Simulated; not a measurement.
## Decaying states in the gap of LuInBr2O2

Aim: relax a made-up compound, LuInBr2O2, and see how good a tunnel barrier it would be. It is built by putting In for part of the Lu in the LuBrO structure of space group P4/nmm, with the volume rescaled by atomic radii. The parent structure comes from the Materials Project.

Method: PBE DFT, plane waves, PAW files, in the first sound run; inputs show where later runs differ.

The structure was built from a prototype and need not be the compound's stable phase.

**1. Set-up**

Symmetry: P4mm, No. 99, tetragonal system. The conventional cell has a = 3.575 Å, b = 3.575 Å, c = 8.392 Å, α = 90.00°, β = 90.00°, γ = 90.00°. Nearest to In lie 4 O at 2.07 Å and 4 Br at 2.99 Å. Nearest to Lu lie 4 O at 2.07 Å and 5 Br at 2.99 to 3.67 Å and 4 In at 3.27 Å and 4 Lu at 3.58 Å. Br has 4 In at 2.99 Å and 1 Lu at 3.67 Å nearest. Br has 4 Lu at 2.99 Å nearest. Nearest to O lie 2 Lu at 2.07 Å and 2 In at 2.07 Å. It derives from LuBrO. In for part of the Lu in the LuBrO structure of space group P4/nmm. Farther neighbours and most contacts between anions are not listed.

**2. Cell and atoms at rest**

The substituted atoms don't fit the parent's cell, so cell and atoms relax together. A small smearing keeps the run stable in case the gap closes on the way.

File input.yaml:

```yaml
crystal:
  lattice:
    - [3.5751046713, 0.0, 0.0]
    - [0.0, 3.5751046713, 0.0]
    - [0.0, 0.0, 8.3923451362]
  atoms:
    - { symbol: In, position: [0.0, 0.5, 0.37604287] }
    - { symbol: Lu, position: [0.5, 0.0, 0.62395713] }
    - { symbol: Br, position: [0.5, 0.0, 0.18643491] }
    - { symbol: Br, position: [0.0, 0.5, 0.81356509] }
    - { symbol: O, position: [0.0, 0.0, 0.5] }
    - { symbol: O, position: [0.5, 0.5, 0.5] }
kpoints:
  mp_grid: { grid: [6, 6, 4] }
scf:
  occupations: { method: gaussian, width: 0.03 }
hamiltonian:
  xc: pbe
output:
  forces: true
  stress: true
relax:
  f_tol: 0.02
  max_steps: 60
  cell: {}
```

Run with:

```
dft run input.yaml --threads 2 --pin off --max-ram 4096MiB --backend cpu --events-out ev --progress --plain --runs-dir out
```

Numbers of over 12 decimals in the logs are rounded to 6 here.

The program printed:

```text
Engine: dft, aarch64-unknown-linux-gnu
Pseudopotentials: kind: paw
Pseudopotential: In, paw, valence charge 13, recommended cutoff 420 eV (normal), In.paw
Pseudopotential: Lu, paw, valence charge 25, recommended cutoff 420 eV (normal), Lu.paw
Pseudopotential: Br, paw, valence charge 7, recommended cutoff 420 eV (normal), Br.paw
Pseudopotential: O, paw, valence charge 6, recommended cutoff 420 eV (normal), O.paw
Functional definition: PBE
  parameter kappa = 0.804
  parameter beta = 0.066725
  exchange = pbe_x(kappa = kappa, mu = beta*pi^2/3)
  correlation = pbe_c(beta = beta)
Crystal: 6 atoms, lattice volume = 107.266 Å³
Basis set: ecut = 420 eV, 2113 PW (Γ), exchange–correlation on 48×48×120 points (8 copies of the dense FFT grid, shifted against one another)
Bands: 39, of which v1, the nominal top of the filled ones, is band 32 counted from 1 (31 counted from 0)
Symmetry: 8 space group operations
Space group: P4mm (ITA 99), of the structure as read, at distance tolerance 4.8e-5 Å
k-points: 30 of 144 (time reversal used)
Non-local potential: In, projectors of the file, l = 0: 2, l = 1: 2, l = 2: 2, l = 3: 2
Non-local potential: Lu, projectors of the file, l = 0: 3, l = 1: 2, l = 2: 2, l = 3: 3
Non-local potential: Br, projectors of the file, l = 0: 2, l = 1: 2, l = 2: 2
Non-local potential: O, projectors of the file, l = 0: 2, l = 1: 2, l = 2: 1
PAW form: soft (Blöchl's): semilocal exchange-correlation on the pseudo side does not see the compensation charge
PAW one-centre angular grid: In, 590 points (default); XC on 64 Gauss nodes
PAW one-centre angular grid: Lu, 590 points (default); XC on 64 Gauss nodes
PAW one-centre angular grid: Br, 110 points (default); XC on 64 Gauss nodes
PAW one-centre angular grid: O, 110 points (default); XC on 64 Gauss nodes
Initial density: superposition of atomic densities (neutral atoms: chi_scale 0, normalization atom), corrected by the library's trained network
Initial wavefunctions: pseudopotential atomic-orbital guess
Functional: x = pbe(κ = 0.804, μ = 0.219515), c = pbe(β = 0.066725)
SCF iter   1: F=—  HF=-27036.750080 eV  |F-HF|=—  |Δ(HF+E_count)|=         —  Δρ=5.11e-3  dr2=2.41e-2  ethr=1.77e-3  ⟨swp⟩=7.9  Hψ=6083  notcnv=0  defer=12
preconditioner: auto → Resta (q_TF=auto, 2.503 Å⁻¹)  ε∞=4.8  [insulator: Δε(μ)=1.006 eV  Ē_g=14.514 eV  σ=0.030 eV  W_gap=1.00  n_scr=30 (ndim 8)  ℏωp=28.2 eV  f_vac=0.099  D(μ)=0.00/eV (n_scr^D=0)  ε∞_Penn≈4.8]
SCF iter   2: F=—  HF=-27036.740899 eV  |F-HF|=—  |Δ(HF+E_count)|=   9.18e-3  Δρ=2.21e-3  dr2=3.43e-3  ethr=3.77e-5  ⟨swp⟩=3.5  Hψ=3024  notcnv=0  defer=58
SCF iter   3: F=—  HF=-27036.740661 eV  |F-HF|=—  |Δ(HF+E_count)|=   2.39e-4  Δρ=8.29e-4  dr2=4.83e-4  ethr=5.36e-6  ⟨swp⟩=2.4  Hψ=2005  notcnv=0  defer=58
SCF iter   4: F=—  HF=-27036.740746 eV  |F-HF|=—  |Δ(HF+E_count)|=   8.57e-5  Δρ=2.39e-4  dr2=5.46e-5  ethr=7.55e-7  ⟨swp⟩=2.1  Hψ=2186  notcnv=0  defer=58
SCF iter   5: F=—  HF=-27036.740709 eV  |F-HF|=—  |Δ(HF+E_count)|=   3.69e-5  Δρ=1.33e-4  dr2=1.84e-5  ethr=8.52e-8  ⟨swp⟩=3.0  Hψ=2574  notcnv=0  defer=58
SCF iter   6: F=—  HF=-27036.740710 eV  |F-HF|=—  |Δ(HF+E_count)|=   1.12e-6  Δρ=5.66e-5  dr2=3.96e-6  ethr=2.88e-8  ⟨swp⟩=2.0  Hψ=2062  notcnv=0  defer=58
SCF iter   7: F=—  HF=-27036.740713 eV  |F-HF|=—  |Δ(HF+E_count)|=   2.59e-6  Δρ=1.29e-5  dr2=2.46e-7  ethr=6.19e-9  ⟨swp⟩=2.2  Hψ=2061  notcnv=0  defer=58
SCF iter   8: F=-27036.740713 eV  HF=-27036.740713 eV  |F-HF|=1.09e-8  |Δ(HF+E_count)|=   1.80e-7  Δρ=2.99e-6  dr2=1.58e-8  ethr=1.56e-10  ⟨swp⟩=7.1  Hψ=6505  notcnv=0
SCF 1 converged in 8 iterations: F = -27036.740713 eV  dr2 = 1.58e-8
  greatest PAW one-centre occupation: 0.998 electrons in one spin orbital (limit 2), on the Lu atom at site 1 (counted from 0), in its partial waves of l = 0
relax step   1: F+E_penalty+E_count = -27036.74071326 eV  Δ(F+E_penalty+E_count) = +0.000e0 eV  max|allowed force component| = 3.452e0 eV/Å  Δτ_max = 0.0000 Å  P = +20.801 GPa  Ω = 107.266 Å³  (8 SCF iters, dr2 threshold 1.00e-7 eV, accepted)
Crystal: 6 atoms, lattice volume = 122.103 Å³
Basis set: ecut = 420 eV, 2373 PW (Γ), exchange–correlation on 48×48×120 points (8 copies of the dense FFT grid, shifted against one another)
Initial density: handed on by an earlier stage of this run
Initial wavefunctions: those handed on with the density
iter 1 solved again at ethr=2.31e-3 eV; its pass at ethr=3.10e-3 eV (dr2=1.48e0 eV) is discarded
SCF iter   1: F=—  HF=-27038.135887 eV  |F-HF|=—  |Δ(HF+E_count)|=         —  Δρ=2.36e-2  dr2=1.48e0  ethr=2.31e-3  ⟨swp⟩=1.3  Hψ=9216  notcnv=0
preconditioner: auto → Resta (q_TF=auto, 2.450 Å⁻¹)  ε∞=4.8  [insulator: Δε(μ)=0.099 eV  Ē_g=13.653 eV  σ=0.030 eV  W_gap=0.98  n_scr=30 (ndim 8)  ℏωp=26.5 eV  f_vac=0.092  D(μ)=0.07/eV (n_scr^D=0)  ε∞_Penn≈4.8]
SCF iter   2: F=—  HF=-27037.851603 eV  |F-HF|=—  |Δ(HF+E_count)|=   2.84e-1  Δρ=8.38e-3  dr2=1.69e-1  ethr=2.31e-3  ⟨swp⟩=4.7  Hψ=2411  notcnv=0  defer=2
SCF iter   3: F=—  HF=-27037.802466 eV  |F-HF|=—  |Δ(HF+E_count)|=   4.91e-2  Δρ=3.54e-3  dr2=4.83e-2  ethr=2.64e-4  ⟨swp⟩=4.0  Hψ=2969  notcnv=0  defer=55
SCF iter   4: F=—  HF=-27037.796476 eV  |F-HF|=—  |Δ(HF+E_count)|=   5.99e-3  Δρ=2.28e-3  dr2=6.59e-3  ethr=7.55e-5  ⟨swp⟩=4.3  Hψ=3182  notcnv=0  defer=55
SCF iter   5: F=—  HF=-27037.786709 eV  |F-HF|=—  |Δ(HF+E_count)|=   9.77e-3  Δρ=1.32e-3  dr2=2.46e-3  ethr=1.03e-5  ⟨swp⟩=3.7  Hψ=3460  notcnv=0  defer=53
SCF iter   6: F=—  HF=-27037.786928 eV  |F-HF|=—  |Δ(HF+E_count)|=   2.19e-4  Δρ=7.67e-4  dr2=5.62e-4  ethr=3.84e-6  ⟨swp⟩=3.2  Hψ=3280  notcnv=0  defer=52
SCF iter   7: F=—  HF=-27037.787279 eV  |F-HF|=—  |Δ(HF+E_count)|=   3.51e-4  Δρ=1.39e-4  dr2=2.38e-5  ethr=8.79e-7  ⟨swp⟩=2.9  Hψ=2298  notcnv=0  defer=52
SCF iter   8: F=—  HF=-27037.787308 eV  |F-HF|=—  |Δ(HF+E_count)|=   2.91e-5  Δρ=6.09e-5  dr2=4.46e-6  ethr=3.72e-8  ⟨swp⟩=3.0  Hψ=2924  notcnv=0  defer=52
SCF iter   9: F=-27037.787308 eV  HF=-27037.787308 eV  |F-HF|=9.53e-8  |Δ(HF+E_count)|=   7.13e-7  Δρ=1.28e-5  dr2=2.48e-7  ethr=9.37e-10  ⟨swp⟩=6.1  Hψ=8138  notcnv=0
SCF 2 converged in 9 iterations: F = -27037.787308 eV  dr2 = 2.48e-7
relax step   2: F+E_penalty+E_count = -27037.78730766 eV  Δ(F+E_penalty+E_count) = -1.047e0 eV  max|allowed force component| = 5.562e-1 eV/Å  Δτ_max = 0.1418 Å  P = +1.360 GPa  Ω = 122.103 Å³  energy of the carried Pulay correction = -2.600e-2 eV  (9 SCF iters, dr2 threshold 6.00e-7 eV, accepted)
Crystal: 6 atoms, lattice volume = 124.380 Å³
[...]
relax step   5: F+E_penalty+E_count = -27037.82505583 eV  Δ(F+E_penalty+E_count) = +4.176e-4 eV  max|allowed force component| = 3.518e-2 eV/Å  Δτ_max = 0.0060 Å  P = -0.035 GPa  Ω = 124.946 Å³  energy of the carried Pulay correction = -3.061e-2 eV  (7 SCF iters, dr2 threshold 5.79e-8 eV, accepted)
relax step   6: F+E_penalty+E_count = -27037.82492909 eV  Δ(F+E_penalty+E_count) = +1.267e-4 eV  max|allowed force component| = 5.018e-3 eV/Å  Δτ_max = 0.0033 Å  P = -0.012 GPa  Ω = 125.064 Å³  energy of the carried Pulay correction = -3.080e-2 eV  (6 SCF iters, dr2 threshold 7.73e-8 eV, accepted)
relax step   7: F+E_penalty+E_count = -27037.89092729 eV  Δ(F+E_penalty+E_count) = -6.600e-2 eV  max|allowed force component| = 7.356e-3 eV/Å  Δτ_max = 0.0000 Å  P = +0.675 GPa  Ω = 125.064 Å³  stress off target by 7.28e-1 GPa  SCF on the basis re-selected at this cell (its energy is not comparable with the rows above)  (9 SCF iters)
relax step   8: F+E_penalty+E_count = -27037.89348912 eV  Δ(F+E_penalty+E_count) = -2.562e-3 eV  max|allowed force component| = 6.555e-2 eV/Å  Δτ_max = 0.0505 Å  P = +0.260 GPa  Ω = 128.199 Å³  energy of the carried Pulay correction = -5.288e-3 eV  (8 SCF iters, dr2 threshold 6.00e-7 eV, accepted)
relax step   9: F+E_penalty+E_count = -27037.89144422 eV  Δ(F+E_penalty+E_count) = +2.045e-3 eV  max|allowed force component| = 8.708e-3 eV/Å  Δτ_max = 0.0395 Å  P = +0.029 GPa  Ω = 130.363 Å³  energy of the carried Pulay correction = -9.430e-3 eV  (8 SCF iters, dr2 threshold 2.69e-7 eV, accepted)
relax step  10: F+E_penalty+E_count = -27037.89034560 eV  Δ(F+E_penalty+E_count) = +1.099e-3 eV  max|allowed force component| = 1.158e-2 eV/Å  Δτ_max = 0.0116 Å  P = +0.016 GPa  Ω = 130.955 Å³  energy of the carried Pulay correction = -1.063e-2 eV  (8 SCF iters, dr2 threshold 9.47e-9 eV, accepted)
relax step  11: F+E_penalty+E_count = -27037.90274158 eV  Δ(F+E_penalty+E_count) = -1.240e-2 eV  max|allowed force component| = 9.993e-3 eV/Å  Δτ_max = 0.0000 Å  P = +0.050 GPa  Ω = 130.955 Å³  stress off target by 1.45e-1 GPa  SCF on the basis re-selected at this cell (its energy is not comparable with the rows above)  (7 SCF iters)
relax step  12: F+E_penalty+E_count = -27037.90128502 eV  Δ(F+E_penalty+E_count) = +1.457e-3 eV  max|allowed force component| = 1.348e-2 eV/Å  Δτ_max = 0.0299 Å  P = +0.008 GPa  Ω = 132.496 Å³  energy of the carried Pulay correction = -2.352e-3 eV  (9 SCF iters, dr2 threshold 5.22e-8 eV, accepted)
relax step  13: F+E_penalty+E_count = -27037.90021530 eV  Δ(F+E_penalty+E_count) = +1.070e-3 eV  max|allowed force component| = 9.055e-3 eV/Å  Δτ_max = 0.0130 Å  P = +0.011 GPa  Ω = 133.217 Å³  energy of the carried Pulay correction = -3.523e-3 eV  (11 SCF iters, accepted)
relax step  14: F+E_penalty+E_count = -27037.90399159 eV  Δ(F+E_penalty+E_count) = -3.776e-3 eV  max|allowed force component| = 8.563e-3 eV/Å  Δτ_max = 0.0000 Å  P = +0.017 GPa  Ω = 133.217 Å³  stress off target by 5.03e-2 GPa  SCF on the basis re-selected at this cell (its energy is not comparable with the rows above)  (7 SCF iters)
relax step  15: F+E_penalty+E_count = -27037.90337331 eV  Δ(F+E_penalty+E_count) = +6.183e-4 eV  max|allowed force component| = 1.710e-3 eV/Å  Δτ_max = 0.0096 Å  P = +0.003 GPa  Ω = 133.722 Å³  energy of the carried Pulay correction = -7.363e-4 eV  (8 SCF iters, dr2 threshold 6.33e-9 eV, accepted)
relax step  16: F+E_penalty+E_count = -27037.90265196 eV  Δ(F+E_penalty+E_count) = +7.213e-4 eV  max|allowed force component| = 2.020e-3 eV/Å  Δτ_max = 0.0100 Å  P = +0.006 GPa  Ω = 134.225 Å³  energy of the carried Pulay correction = -1.493e-3 eV  (10 SCF iters, accepted)
iter 1 solved again at ethr=2.16e-7 eV; its pass at ethr=3.10e-3 eV (dr2=1.38e-4 eV) is discarded
SCF iter   1: F=—  HF=-27037.904158 eV  |F-HF|=—  |Δ(HF+E_count)|=         —  Δρ=6.95e-5  dr2=4.91e-7  ethr=2.16e-7  ⟨swp⟩=4.0  Hψ=10491  notcnv=0
preconditioner: auto → Resta (q_TF=auto, 2.411 Å⁻¹)  ε∞=4.3  [insulator: Δε(μ)=1.096 eV  Ē_g=13.805 eV  σ=0.030 eV  W_gap=1.00  n_scr=30 (ndim 8)  ℏωp=25.2 eV  f_vac=0.170  D(μ)=0.00/eV (n_scr^D=0)  ε∞_Penn≈4.3]
SCF iter   2: F=—  HF=-27037.904246 eV  |F-HF|=—  |Δ(HF+E_count)|=   8.75e-5  Δρ=3.52e-5  dr2=1.58e-7  ethr=7.68e-10  ⟨swp⟩=3.1  Hψ=3037  notcnv=0
SCF iter   3: F=—  HF=-27037.904282 eV  |F-HF|=—  |Δ(HF+E_count)|=   3.59e-5  Δρ=1.46e-5  dr2=2.28e-8  ethr=2.47e-10  ⟨swp⟩=2.0  Hψ=2111  notcnv=0
SCF iter   4: F=—  HF=-27037.904289 eV  |F-HF|=—  |Δ(HF+E_count)|=   6.86e-6  Δρ=2.27e-6  dr2=4.14e-9  ethr=3.56e-11  ⟨swp⟩=3.0  Hψ=2804  notcnv=0
SCF iter   5: F=—  HF=-27037.904289 eV  |F-HF|=—  |Δ(HF+E_count)|=   3.50e-8  Δρ=6.49e-7  dr2=2.87e-10  ethr=6.46e-12  ⟨swp⟩=3.3  Hψ=2514  notcnv=0
SCF iter   6: F=—  HF=-27037.904289 eV  |F-HF|=—  |Δ(HF+E_count)|=   1.08e-9  Δρ=2.74e-7  dr2=7.94e-11  ethr=1.00e-12  ⟨swp⟩=6.9  Hψ=6335  notcnv=0
SCF iter   7: F=-27037.904289 eV  HF=-27037.904289 eV  |F-HF|=0.00e0  |Δ(HF+E_count)|=  2.91e-11  Δρ=5.63e-8  dr2=5.65e-12  ethr=1.00e-12  ⟨swp⟩=6.0  Hψ=5577  notcnv=0
SCF 17 converged in 7 iterations: F = -27037.904289 eV  dr2 = 5.65e-12
relax step  17: F+E_penalty+E_count = -27037.90428868 eV  Δ(F+E_penalty+E_count) = -1.637e-3 eV  max|allowed force component| = 1.953e-3 eV/Å  Δτ_max = 0.0000 Å  P = +0.008 GPa  Ω = 134.225 Å³  stress off target by 2.98e-2 GPa  SCF on the basis re-selected at this cell (its energy is not comparable with the rows above)  (7 SCF iters)
basis re-selected at this cell: Δ(F+E_penalty+E_count) = -1.637e-3 eV, ΔP = +0.002 GPa vs the last step (what re-selecting the basis moved, of the pressure what is left beyond the Pulay correction that the steps carried, after the strain that the cell walked since its last selection, with what the two solves' SCF thresholds leave and, on support functions, any second-order correction that the steps lacked; it is no m [...]
SCF converged after 7 iterations
Free energy (F): -27037.904289 eV
Harris-Foulkes:  -27037.904289 eV  (|F-HF|=0.00e0)
Internal energy: -27037.904289 eV  (E = F + TS)
E sigma→0 (E₀):  -27037.904289 eV
Fermi energy:    6.023290 eV
--- Per-component energies (eV) ---
  E_band       = -243.260003
  E_kinetic    = 1280.085883
  E_local      = -16213.036702  (includes V_loc(G=0)·N_el)
  E_nonlocal   = 1183.977262
  E_hartree    = 7154.900040
  E_xc         = -1108.484388
  E_vxc        = -751.459286  (∫ρ·V_xc dr)
  E_paw        = -16343.891856  (= ΣΔE_a)
  E_vpaw       = -52.632305  (= ΣTr[D̂ρ^β])
  E_aug_tail   = 0.004928  (compensation charges beyond the density's cutoff)
  E_ewald      = -2991.459457
  E_smearing   = -0.000000  (= −TS)
  E_closure    = -0.000000  (closes the sum)
  Σ components = -27037.904289   (vs F -27037.904289, Δ=0.00e0)
--- Forces (eV/Å), atoms counted from 1 ---
  atom   1  In     0.00000000     0.00000000    -0.00047449
  atom   2  Lu     0.00000000     0.00000000     0.00098203
  atom   3  Br     0.00000000     0.00000000    -0.00123975
  atom   4  Br    -0.00000000     0.00000000     0.00195291
  atom   5  O     -0.00000000     0.00000000    -0.00060970
  atom   6  O      0.00000000     0.00000000    -0.00060970
  max |Σ_I F_I| component: 1.31e-6 eV/Å
--- Stress (GPa, compression-positive) ---
       -0.003521       0.000000       0.000000
        0.000000      -0.003521       0.000000
        0.000000       0.000000       0.029831
  P = ⅓ Tr σ = 0.0076 GPa (0.076 kbar)
--- Relaxed structure (13 steps of the walk, 13 accepted, 4 SCFs on fresh bases) ---
  F+E_penalty+E_count = -27037.90428868 eV   max|allowed force component| = 1.953e-3 eV/Å   (the final SCF, on the basis selected at the relaxed cell)
  cell:  # Å, volume = 134.2245 Å³
    - [3.793425, 0.0, 0]
    - [0.0, 3.793425, 0.0]
    - [0, 0.0, 9.327577]
  atoms:
    - { symbol: In, position: [0, 0.5, 0.383913] }
    - { symbol: Lu, position: [0.5, 0.0, 0.619979] }
    - { symbol: Br, position: [0.5, 0.0, 0.199315] }
    - { symbol: Br, position: [0, 0.5, 0.796306] }
    - { symbol: O, position: [0, 0.0, 0.500243] }
    - { symbol: O, position: [0.5, 0.5, 0.500243] }
```

It took 2.2 min on 2 threads of Arm Neoverse V2, shared host; peak memory 0.45 GiB.

Relaxation path:

```tsv
step	energy less that of the first step (eV)	largest force component (eV/Å)	pressure (GPa)	volume (Å³)
1	0.0000	3.4522	20.80	107.27
2	-1.0466	0.5562	1.36	122.10
3	-1.0829	0.0720	0.18	124.38
4	-1.0848	0.0304	0.07	124.61
5	-1.0843	0.0352	-0.04	124.95
6	-1.0842	0.0050	-0.01	125.06
7*	-1.1502	0.0074	0.67	125.06
8	-1.1528	0.0656	0.26	128.20
9	-1.1507	0.0087	0.03	130.36
10	-1.1496	0.0116	0.02	130.96
11*	-1.1620	0.0100	0.05	130.96
12	-1.1606	0.0135	0.01	132.50
13	-1.1595	0.0091	0.01	133.22
14*	-1.1633	0.0086	0.02	133.22
15	-1.1627	0.0017	0.00	133.72
16	-1.1619	0.0020	0.01	134.22
17*	-1.1636	0.0020	0.01	134.22
```

Relaxation steps marked * repeat the geometry before them on a plane-wave basis chosen anew for their cell, so energy and pressure can jump there.

The run keeps the 8 symmetry operations that it works with, so distortions that break them were not tested.

```tsv
conventional cell, symmetrised	before	after	change
a (Å)	3.575	3.793	+6.1 %
b (Å)	3.575	3.793	+6.1 %
c (Å)	8.392	9.328	+11.1 %
volume (Å³/atom)	17.88	22.37	+25.1 %
```

The atoms that moved most (Å, as changes of fractional coordinates times the final cell):

```tsv
atom	dx	dy	dz	length
Br4	0.000	0.000	-0.161	0.161
Br3	0.000	0.000	0.120	0.120
In1	0.000	0.000	0.073	0.073
Lu2	0.000	0.000	-0.037	0.037
```

The relaxed structure:

```cif
data_structure
_symmetry_space_group_name_H-M 'P 1'
_symmetry_Int_Tables_number 1
_cell_length_a 3.7934
_cell_length_b 3.7934
_cell_length_c 9.3276
_cell_angle_alpha 90.000
_cell_angle_beta 90.000
_cell_angle_gamma 90.000
_cell_volume 134.22
loop_
_atom_site_label
_atom_site_type_symbol
_atom_site_fract_x
_atom_site_fract_y
_atom_site_fract_z
_atom_site_occupancy
In1 In 0.00000 0.50000 0.38391 1
Lu2 Lu 0.50000 0.00000 0.61998 1
Br3 Br 0.50000 0.00000 0.19931 1
Br4 Br 0.00000 0.50000 0.79631 1
O5 O 0.00000 0.00000 0.50024 1
O6 O 0.50000 0.50000 0.50024 1
```

Numbers from this step:

```
free energy  : -27037.9043 eV
Fermi energy : 6.023 eV
pressure     : 0.007597 GPa
```

The largest force component on a free atom ends at 0.0020 eV/Å.

**3. Band edges**

The energy window and the wavevectors of the next steps follow from the band edges, so these are searched first, off the mesh as well.

File input.yaml:

```yaml
crystal:
  lattice:
    - [3.7934251374, 0.0, 0.0]
    - [0.0, 3.7934251374, 0.0]
    - [0.0, 0.0, 9.3275771473]
  atoms:
    - { symbol: In, position: [0.0, 0.5, 0.3839133993] }
    - { symbol: Lu, position: [0.5, 0.0, 0.6199785296] }
    - { symbol: Br, position: [0.5, 0.0, 0.1993146771] }
    - { symbol: Br, position: [0.0, 0.5, 0.7963063978] }
    - { symbol: O, position: [0.0, 0.0, 0.5002434981] }
    - { symbol: O, position: [0.5, 0.5, 0.5002434981] }
kpoints:
  mp_grid: { grid: [6, 6, 4] }
  band_path: { path: [VBM, CBM], npoints: 30 }
scf:
  occupations: { method: fixed }
hamiltonian:
  xc: pbe
output:
  eigenvalues: true
  write_potential: true
  write_density: true
  volumetric_format: npy
```

The program printed:

```text
[...]
Crystal: 6 atoms, lattice volume = 134.225 Å³
Basis set: ecut = 420 eV, 2639 PW (Γ)
Bands: 39, of which v1, the nominal top of the filled ones, is band 32 counted from 1 (31 counted from 0)
Symmetry: 8 space group operations
[...]
k-points: 30 of 144 (time reversal used)
[...]
SCF iter   1: F=—  HF=-27037.912690 eV  |F-HF|=—  |Δ(HF+E_count)|=         —  Δρ=4.18e-3  dr2=3.17e-2  ethr=1.77e-3  ⟨swp⟩=5.5  Hψ=4680  notcnv=0  defer=132
[...]
SCF iter   8: F=-27037.904413 eV  HF=-27037.904413 eV  |F-HF|=5.01e-8  |Δ(HF+E_count)|=   2.38e-7  Δρ=7.00e-6  dr2=7.86e-8  ethr=1.56e-10  ⟨swp⟩=12.8  Hψ=7992  notcnv=0
SCF 1 converged in 8 iterations: F = -27037.904413 eV  dr2 = 7.86e-8
[...]
NSCF: frozen V_eff on 40 k-points
[...]
SCF converged after 8 iterations
Free energy (F): -27037.904413 eV
[...]
Internal energy: -27037.904413 eV  (E = F + TS)
E sigma→0 (E₀):  -27037.904413 eV
Fermi energy:    5.474834 eV
[...]
--- Band table (eV; the first three rows and the last of 30) ---
  k-point 0: bands = [... 28 lower, 5.0247, 5.0714, 5.1109, 5.1109, 6.9680, 9.5624, 11.2706, 11.6782, ... 3 higher]
  k-point 1: bands = [... 28 lower, 5.0034, 5.0034, 5.1287, 5.1287, 7.1084, 9.6244, 11.0784, 11.6783, ... 3 higher]
  k-point 2: bands = [... 28 lower, 4.9864, 4.9864, 5.1418, 5.1418, 7.2349, 9.6967, 10.8959, 11.6783, ... 3 higher]
  k-point 29: bands = [... 28 lower, 4.2938, 4.7618, 4.8560, 5.4744, 6.5708, 10.2118, 11.9657, 11.9657, ... 3 higher]
```

Run time: 39 s. Hardware: 2 threads; peak memory 0.42 GiB; 77 s of CPU time.

The column dr2 measures how far the density is from self-consistency, as an energy; F and HF (Harris–Foulkes) agree once it is small.

Numbers from this step:

* free energy: -27037.9044 eV
* Fermi energy: 5.475 eV
* gap on the k-mesh: 1.096 eV
* gap on path: 1.096 eV, by band count; negative where bands overlap
* direct gap on path: 1.096 eV
* edge places on path: 0, 2.373 1/A along the path

The electronic bands at the labelled points (eV, zero at the Fermi level (highest filled level under fixed occupations); v1 is the highest filled band, c1 the lowest empty one):

```tsv
point	v4	v3	v2	v1	c1	c2	c3	c4
VBM	-1.14	-0.71	-0.63	0.00	1.18	4.70	6.48	6.48
halfway	-0.47	-0.47	-0.35	-0.35	1.61	4.14	5.64	6.20
CBM	-1.18	-0.71	-0.62	0.00	1.10	4.74	6.49	6.49
```

The searched edges give 1.10 eV, as on the mesh.

(Continued in part 2 of 3.)

[Logs are printed without paths, hosts, clocks, repeated set-up lines and the standing remarks that a program may print on its own settings, such as how far it seeks lower states.]

[Hosts, paths, dates, database ids (printed as entryN), source tags and the programs' standing remarks are cut or masked in the printed files.]
